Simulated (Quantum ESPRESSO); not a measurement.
# Thickness dependence of 2H-WSSe, part 6 of 8

Wanted: polarisability and band edges of 2H-WSSe, layer by layer.

Quantum ESPRESSO 7.5; plane-wave DFT, PBE, GBRV ultrasoft pseudopotentials.

So far. Step 8 (Bands along a path, 1 layer: no field): Along this path the valence top lies at K and the conduction bottom between K and Γ. Step 12 (Bands along a path, 1 layer: spin-orbit coupling): Along this path the valence top lies at K and the conduction bottom between K and Γ.

### 13. Variable-cell relaxation, 2 layers

Level of this step: plane-wave DFT, PBE-D3(BJ), GBRV ultrasoft pseudopotentials (Quantum ESPRESSO 7.5).

System of this step: 2H-WSSe, 2 layers, AA' stacking. The cell holds 6 atoms: 2 Se, 2 W and 2 S. Cell: a = 3.250 Å, b = 3.250 Å, c = 27.510 Å, α = 90.0°, β = 90.0°, γ = 120.0°. It derives from WSSe. Vacuum lies along c.

The input, n2.relax.in:

```
&control
  prefix = 'n2.relax'
  outdir = './out'
  pseudo_dir = './pseudo'
  nstep = 50
  forc_conv_thr = 0.0004
  calculation = 'vc-relax'
  etot_conv_thr = 1e-06
/
&system
  ibrav = 0
  nat = 6
  ntyp = 3
  ecutwfc = 50
  ecutrho = 250
  vdw_corr = 'grimme-d3'
  dftd3_version = 4
  occupations = 'smearing'
  smearing = 'fd'
  degauss = 0.004
/
&electrons
  conv_thr = 1e-09
  mixing_beta = 0.4
  electron_maxstep = 120
  mixing_mode = 'plain'
/
&ions
/
&cell
  cell_dofree = '2Dxy'
  press_conv_thr = 0.3
/
ATOMIC_SPECIES
  Se  78.9710  se_pbe_v1.uspp.F.UPF
  W   183.8400  w_pbe_v1.2.uspp.F.UPF
  S   32.0600  s_pbe_v1.4.uspp.F.UPF
CELL_PARAMETERS angstrom
  3.25000000000000 0.00000000000000 0.00000000000000
  -1.62500000000000 2.81458256229943 0.00000000000000
  0.00000000000000 0.00000000000000 27.50962561680053
ATOMIC_POSITIONS crystal
  Se  0.333333333333 0.666666666667 0.308982758195
  W   0.000000000000 0.000000000000 0.378439171770
  S   0.333333333333 0.666666666667 0.440020993997
  Se  0.000000000000 0.000000000000 0.559979006003
  W   0.333333333333 0.666666666667 0.629435419577
  S   0.000000000000 0.000000000000 0.691017241805
K_POINTS automatic
  12 12 1 0 0 0
```

On the command line:

```
OMP_NUM_THREADS=1 mpirun -n 4 pw.x -nk 4 -in n2.relax.in > n2.relax.out
```

Log:

```text
[banner, memory and clock lines left out]
Program PWSCF v.7.5 starts

          URL

     Message from routine setup:
     using ibrav=0 with symmetry is DISCOURAGED, use correct ibrav instead

     G-vector sticks info

     bravais-lattice index     =            0
     lattice parameter (alat)  =       6.1416  a.u.
     unit-cell volume          =    1698.1601 (a.u.)^3
     number of atoms/cell      =            6
     number of atomic types    =            3
     number of electrons       =        52.00
     number of Kohn-Sham states=           31
     kinetic-energy cutoff     =      50.0000  Ry
     charge density cutoff     =     250.0000  Ry
     scf convergence threshold =      1.0E-09
     mixing beta               =       0.4000
     number of iterations used =            8  plain     mixing
     energy convergence thresh.=      1.0E-06
     force convergence thresh. =      4.0E-04
     press convergence thresh. =      3.0E-01
     Exchange-correlation=  SLA  PW   PBX  PBC
                           (   1   4   3   4   0   0   0)
     nstep                     =           50

     celldm(1)=   6.141610  celldm(2)=   0.000000  celldm(3)=   0.000000
     celldm(4)=   0.000000  celldm(5)=   0.000000  celldm(6)=   0.000000

     crystal axes: (cart. coord. in units of alat)
               a(1) = (   1.000000   0.000000   0.000000 )
               a(2) = (  -0.500000   0.866025   0.000000 )
               a(3) = (   0.000000   0.000000   8.464500 )

     reciprocal axes: (cart. coord. in units 2 pi/alat)
               b(1) = (  1.000000  0.577350 -0.000000 )
               b(2) = (  0.000000  1.154701  0.000000 )
               b(3) = (  0.000000 -0.000000  0.118140 )

     PseudoPot. # 1 for Se read from file:
     ./pseudo/se_pbe_v1.uspp.F.UPF
     Pseudo is Ultrasoft + core correction, Zval =  6.0
     Generated by new atomic code, or converted to UPF format
     Using radial grid of  877 points,  6 beta functions with:
                l(1) =   0
                l(2) =   0
                l(3) =   1
                l(4) =   1
                l(5) =   2
                l(6) =   2
     Q(r) pseudized with  8 coefficients,  rinner =    1.300   1.300   1.300
                                                       1.300   1.300

     PseudoPot. # 2 for W  read from file:
     ./pseudo/w_pbe_v1.2.uspp.F.UPF
     Pseudo is Ultrasoft + core correction, Zval = 14.0
     Generated by new atomic code, or converted to UPF format
     Using radial grid of  923 points,  8 beta functions with:
                l(1) =   0
                l(2) =   0
                l(3) =   0
                l(4) =   1
                l(5) =   1
                l(6) =   2
                l(7) =   2
                l(8) =   3
     Q(r) pseudized with  6 coefficients,  rinner =    1.350   1.350   1.350
                                                       1.350   1.350   1.350
                                                       1.350

     PseudoPot. # 3 for S  read from file:
     ./pseudo/s_pbe_v1.4.uspp.F.UPF
     Pseudo is Ultrasoft + core correction, Zval =  6.0
     Generated by new atomic code, or converted to UPF format
     Using radial grid of  907 points,  6 beta functions with:
                l(1) =   0
                l(2) =   0
                l(3) =   1
                l(4) =   1
                l(5) =   2
                l(6) =   2
     Q(r) pseudized with  8 coefficients,  rinner =    1.300   1.300   1.300
                                                       1.300   1.300

     atomic species   valence    mass     pseudopotential
     Se                6.00    78.97100     Se( 1.00)
     W                14.00   183.84000     W ( 1.00)
     S                 6.00    32.06000     S ( 1.00)

      6 Sym. Ops. (no inversion) found

   Cartesian axes

     site n.     atom                  positions (alat units)
         1        Se     tau(   1) = (  -0.0000000   0.5773503   2.6153846  )
         2        W      tau(   2) = (   0.0000000   0.0000000   3.2032984  )
         3        S      tau(   3) = (  -0.0000000   0.5773503   3.7245578  )
         4        Se     tau(   4) = (   0.0000000   0.0000000   4.7399424  )
         5        W      tau(   5) = (  -0.0000000   0.5773503   5.3278562  )
         6        S      tau(   6) = (   0.0000000   0.0000000   5.8491156  )

     DFT-D3 Dispersion Correction (3-body terms):
       Reference C6 values for interpolation:

         atom   Coordination number   C6
         S          0.000           268.01
         S          0.995           261.99
         S          1.990           251.62
         Se         0.000           427.35
         Se         0.990           427.57
         Se         1.981           421.05
         W          0.000          1628.72
         W          1.929          1086.81
         W         10.915           796.19

       Values used:

         atom   Coordination number  R0_AB[au]  C6      C8
         Se         3.928            3.332    421.05  29958.36
         W          8.982            3.766    796.19 128250.55
         S          3.415            3.128    251.62  12327.25
         Se         3.988            3.332    421.05  29958.36
         W          8.980            3.766    796.19 128250.55
         S          3.357            3.128    251.62  12327.25

         Molecular C6 ( Ry / a.u.^6 ) =     16676.33

     number of k points=    19  Fermi-Dirac smearing, width (Ry)=  0.0040
                       cart. coord. in units 2pi/alat
        k(    1) = (   0.0000000   0.0000000   0.0000000), wk =   0.0138889
        k(    2) = (   0.0000000   0.0962250   0.0000000), wk =   0.0833333
        k(    3) = (   0.0000000   0.1924501   0.0000000), wk =   0.0833333
        k(    4) = (   0.0000000   0.2886751   0.0000000), wk =   0.0833333
        k(    5) = (   0.0000000   0.3849002   0.0000000), wk =   0.0833333
        k(    6) = (   0.0000000   0.4811252   0.0000000), wk =   0.0833333
        k(    7) = (   0.0000000  -0.5773503   0.0000000), wk =   0.0416667
        k(    8) = (   0.0833333   0.1443376   0.0000000), wk =   0.0833333
        k(    9) = (   0.0833333   0.2405626   0.0000000), wk =   0.1666667
        k(   10) = (   0.0833333   0.3367877   0.0000000), wk =   0.1666667
        k(   11) = (   0.0833333   0.4330127   0.0000000), wk =   0.1666667
        k(   12) = (   0.0833333   0.5292377   0.0000000), wk =   0.1666667
        k(   13) = (   0.1666667   0.2886751   0.0000000), wk =   0.0833333
        k(   14) = (   0.1666667   0.3849002   0.0000000), wk =   0.1666667
[...]
k = 0.0840 0.1455 0.0000 ( 10053 PWs)   bands (ev):

   -72.1589 -71.5935 -36.4091 -36.3225 -36.2809 -35.8423 -35.7566 -35.7151
   -12.7578 -12.1946 -11.4005 -10.7979  -4.2550  -3.4618  -1.7413  -1.2097
    -1.0357  -0.7232  -0.3071  -0.1322   0.0217   0.5599   0.6248   1.1242
     1.7122   2.1514   4.2307   4.5375   4.6649   4.9727   5.1154

          k = 0.0840 0.2425 0.0000 ( 10104 PWs)   bands (ev):

   -72.1559 -71.5905 -36.3972 -36.3833 -36.2984 -35.8304 -35.8174 -35.7326
   -12.3573 -11.7991 -11.2197 -10.6265  -3.8211  -3.0505  -2.4116  -1.8486
    -1.5618  -1.0045  -0.8551  -0.3630  -0.1059   0.4209   0.5225   1.0273
     1.3022   1.7915   3.8473   4.3805   4.4413   4.8609   5.0815

          k = 0.0840 0.3395 0.0000 ( 10133 PWs)   bands (ev):

   -72.1524 -71.5871 -36.4526 -36.3834 -36.3187 -35.8866 -35.8166 -35.7528
   -11.8374 -11.2923 -10.9859 -10.4099  -3.6084  -3.0047  -2.7933  -2.4073
    -2.0582  -1.7064  -1.2622  -0.6908  -0.0257   0.1655   0.5539   0.7298
     0.9850   1.5287   3.8012   4.4007   4.4676   4.9577   5.2414

          k = 0.0840 0.4365 0.0000 ( 10173 PWs)   bands (ev):

   -72.1494 -71.5841 -36.5119 -36.3714 -36.3362 -35.9458 -35.8046 -35.7703
   -11.3134 -10.8440 -10.7006 -10.2012  -4.1060  -3.5186  -3.0184  -2.7269
    -2.3165  -1.9088  -1.4355  -0.8681  -0.1334  -0.0485   0.4476   0.5478
     1.0327   1.5931   4.0928   4.6141   4.7198   5.1841   5.5405

          k = 0.0840 0.5335 0.0000 ( 10160 PWs)   bands (ev):

   -72.1477 -71.5823 -36.5458 -36.3645 -36.3462 -35.9797 -35.7977 -35.7803
   -10.9636 -10.6688 -10.3966 -10.0678  -4.5229  -3.9415  -3.3974  -2.8961
    -2.4623  -1.8635  -1.4960  -0.9312  -0.3117   0.0376   0.2736   0.6312
     1.1971   1.7750   4.4328   4.8493   5.0205   5.4344   5.8122

          k = 0.1680 0.2910 0.0000 ( 10145 PWs)   bands (ev):

   -72.1529 -71.5875 -36.4359 -36.3852 -36.3236 -35.8699 -35.8185 -35.7577
   -11.9135 -11.3654 -11.0184 -10.4389  -3.4813  -2.8721  -2.7317  -2.2879
    -1.9789  -1.5881  -1.3929  -0.9090  -0.2903   0.2653   0.4191   0.9817
     1.0854   1.6581   3.6248   4.2493   4.4615   4.8524   5.1965

          k = 0.1680 0.3880 0.0000 ( 10175 PWs)   bands (ev):

   -72.1499 -71.5845 -36.4853 -36.3733 -36.3514 -35.9193 -35.8065 -35.7855
   -11.4089 -10.9078 -10.7616 -10.2305  -3.7266  -3.1489  -2.7966  -2.6377
    -2.1983  -2.0400  -1.6175  -1.0609  -0.6964  -0.1403   0.1628   0.7097
     1.1108   1.6722   3.7845   4.4294   4.6950   5.1382   5.3117

          k = 0.1680 0.4850 0.0000 ( 10165 PWs)   bands (ev):

   -72.1477 -71.5823 -36.5202 -36.3726 -36.3645 -35.9541 -35.8067 -35.7977
   -10.9835 -10.6641 -10.4123 -10.0597  -4.1202  -3.5502  -3.3571  -2.8176
    -2.4181  -1.8819  -1.5822  -1.0903  -0.8791  -0.3560  -0.1605   0.3907
     1.2869   1.8553   4.1636   4.7230   4.9292   5.2743   5.5771

          k = 0.1680 0.5820 0.0000 ( 10135 PWs)   bands (ev):

   -72.1469 -71.5815 -36.5327 -36.3805 -36.3613 -35.9667 -35.8146 -35.7945
   -10.8117 -10.5885 -10.2519  -9.9910  -4.2869  -3.7223  -3.5570  -3.0059
    -2.4417  -1.8583  -1.5594  -1.0692  -0.8812  -0.4145  -0.2783   0.2386
     1.4332   2.0121   4.2227   4.7834   5.1549   5.3408   5.7524

          k = 0.2520 0.4365 0.0000 ( 10183 PWs)   bands (ev):

   -72.1477 -71.5823 -36.5031 -36.3902 -36.3645 -35.9370 -35.8242 -35.7978
   -10.9933 -10.6620 -10.4198 -10.0556  -3.8518  -3.3558  -3.2737  -2.7670
    -2.3302  -1.9568  -1.5688  -1.4592  -1.0774  -0.8699  -0.1016   0.4670
     1.2905   1.8537   4.0296   4.5807   4.9202   5.1195   5.5627

          k = 0.2520 0.5335 0.0000 ( 10151 PWs)   bands (ev):

   -72.1464 -71.5811 -36.5066 -36.4192 -36.3594 -35.9405 -35.8533 -35.7927
   -10.7295 -10.5389 -10.1723  -9.9419  -3.8668  -3.6914  -3.3102  -3.0970
    -2.3812  -1.8856  -1.8232  -1.5830  -1.1727  -0.9998  -0.3700   0.1906
     1.5845   2.1566   3.8915   4.4505   4.9352   5.3358   5.7599

          k = 0.3360 0.5820 0.0000 ( 10161 PWs)   bands (ev):

   -72.1460 -71.5806 -36.4839 -36.4541 -36.3576 -35.9178 -35.8881 -35.7909
   -10.6344 -10.4908 -10.0821  -9.8945  -3.8275  -3.5594  -3.2486  -3.0068
    -2.6679  -2.0830  -2.0514  -1.6880  -1.2939  -0.9912  -0.4486   0.0506
     1.8065   2.3771   3.5831   4.1544   4.7987   5.6124   5.6491

     the Fermi energy is     3.0172 ev

!    total energy              =    -454.14199932 Ry
     estimated scf accuracy    <          2.4E-11 Ry
     smearing contrib. (-TS)   =      -0.00000022 Ry
     internal energy E=F+TS    =    -454.14199910 Ry

     The total energy is F=E-TS. E is the sum of the following terms:
     one-electron contribution =   -3173.49892068 Ry
     hartree contribution      =    1591.49542458 Ry
     xc contribution           =    -159.01084004 Ry
     ewald contribution        =    1287.03406841 Ry
     DFT-D3 Dispersion         =      -0.16173137 Ry

     convergence has been achieved in  11 iterations

     negative rho (up, down):  1.350E-01 0.000E+00

     Forces acting on atoms (cartesian axes, Ry/au):

     atom    1 type  1   force =     0.00000000    0.00000000   -0.01390795
     atom    2 type  2   force =     0.00000000    0.00000000    0.00630735
     atom    3 type  3   force =     0.00000000    0.00000000    0.00845785
     atom    4 type  1   force =     0.00000000    0.00000000   -0.01413895
     atom    5 type  2   force =     0.00000000    0.00000000    0.00556041
     atom    6 type  3   force =     0.00000000    0.00000000    0.00772129

     Total force =     0.024397     Total SCF correction =     0.000028

     Computing stress (Cartesian axis) and pressure

     negative rho (up, down):  1.350E-01 0.000E+00
          total   stress  (Ry/bohr**3)                   (kbar)     P=        5.40
   0.00002002  -0.00000000   0.00000000            2.94       -0.00        0.00
   0.00000000   0.00002002   0.00000000            0.00        2.94        0.00
   0.00000000   0.00000000   0.00007000            0.00        0.00       10.30

     Energy error            =      2.8E-04 Ry
     Gradient error          =      1.4E-02 Ry/Bohr
     Cell gradient error     =      2.9E+00 kbar

     number of scf cycles    =  20
     number of bfgs steps    =  19

     enthalpy           old  =    -454.1417242597 Ry
     enthalpy           new  =    -454.1419993228 Ry

     CASE: enthalpy          _new < enthalpy          _old

     WARNING: bfgs curvature condition failed, Theta= 0.966
     new trust radius        =       0.0170558279 bohr
     new conv_thr            =       0.0000000004 Ry

     new unit-cell volume =   1670.29408 a.u.^3 (   247.51205 Ang^3 )
     density =      3.95653 g/cm^3

CELL_PARAMETERS (angstrom)
   3.223224195   0.000000000   0.000000000
  -1.611612097   2.791394035   0.000000000
   0.000000000   0.000000000  27.509625617

ATOMIC_POSITIONS (crystal)
Se               0.3333333333        0.6666666667        0.3269711554
W               -0.0000000000       -0.0000000000        0.3888712260
S                0.3333333333        0.6666666667        0.4446371753
Se               0.0000000000        0.0000000000        0.5559279824
W                0.3333333333        0.6666666667        0.6178232045
S               -0.0000000000       -0.0000000000        0.6736438478

     XML data file
     NEW-OLD atomic charge density approx. for the potential
     New effective cutoffs (rho, wfc):  253.91   50.80

     Check: negative core charge=   -0.000001

     negative rho (up, down):  1.349E-01 0.000E+00

     per-process dynamical memory:   169.2 Mb

     Self-consistent Calculation

     iteration #  1     ecut=    50.00 Ry     beta= 0.40
     Davidson diagonalization with overlap
     ethr =  1.00E-06,  avg # of iterations =  5.9

     Threshold (ethr) on eigenvalues was too large:
     Diagonalizing with lowered threshold

     Davidson diagonalization with overlap
     ethr =  4.73E-08,  avg # of iterations =  4.8

     negative rho (up, down):  1.349E-01 0.000E+00

     total energy              =    -454.14225959 Ry
     estimated scf accuracy    <       0.0
```

Run time: 21 min. Hardware: 4 MPI ranks of Arm Neoverse V2, shared host; peak memory 1.4 GiB.

Step by step (22 of 25):

```tsv
step	energy less that of the first step (eV)	largest force (eV/Å)	volume (Å³)
1	0.0000	2.6928	251.64
2	-0.5657	1.9619	247.55
3	-0.9206	0.9544	243.84
4	-0.9998	0.1177	241.83
6	-1.0136	0.1386	244.12
7	-1.0196	0.1154	245.92
8	-1.0211	0.0572	246.99
9	-1.0213	0.0434	247.08
10	-1.0217	0.0611	247.12
11	-1.0223	0.0822	247.15
12	-1.0232	0.1066	247.19
14	-1.0267	0.1710	247.28
15	-1.0300	0.2149	247.35
16	-1.0346	0.2696	247.43
17	-1.0411	0.3350	247.53
18	-1.0495	0.4027	247.65
19	-1.0563	0.4310	247.74
20	-1.0600	0.3635	247.63
22	-1.0696	0.0219	247.10
23	-1.0696	0.0008	247.09
24	-1.0696	0.0005	247.09
25	-1.0676	0.0005	247.09
```

```tsv
cell as run	before	after	change
a (Å)	3.250	3.220	-0.9 %
b (Å)	3.250	3.220	-0.9 %
```

The atoms that moved most (Å, along periodic axes as changes of fractional coordinates times the final cell, across vacuum about the mean position):

```tsv
atom	dx	dy	dz	length
Se1	0.000	0.000	0.484	0.484
S6	0.000	0.000	-0.470	0.470
W5	0.000	0.000	-0.320	0.320
W2	0.000	0.000	0.293	0.293
S3	0.000	0.000	0.142	0.142
Se4	0.000	0.000	-0.129	0.129
```

Final coordinates:

```xyz
6
Lattice="3.2204 0.0000 0.0000 -1.6102 2.7890 0.0000 0.0000 0.0000 27.5096" Properties=species:S:1:pos:R:3
Se    0.0000    1.8593    8.9843
W     0.0000    0.0000   10.7041
S     0.0000    1.8593   12.2468
Se    0.0000    0.0000   15.2759
W     0.0000    1.8593   16.9952
S     0.0000    0.0000   18.5392
```

 The last row is no step: it is a fresh SCF in the final cell with a new plane-wave basis, +2 meV from the row before.

This step gave:

```
free energy  : -6178.9242 eV
Fermi energy : 3.012 eV
```

[end of part 6 of 8]

[Logs are printed without paths, hosts, clocks, repeated set-up lines and the standing remarks that a program may print on its own settings, such as how far it seeks lower states.]

[Hosts, paths, dates, database ids (printed as entryN), source tags and the programs' standing remarks are cut or masked in the printed files.]

[Maps of the electrostatic potential energy from the unnamed code leave out the sawtooth potential of an applied field or a dipole correction, so their vacuum need not be flat; planar profiles and work functions include it.]
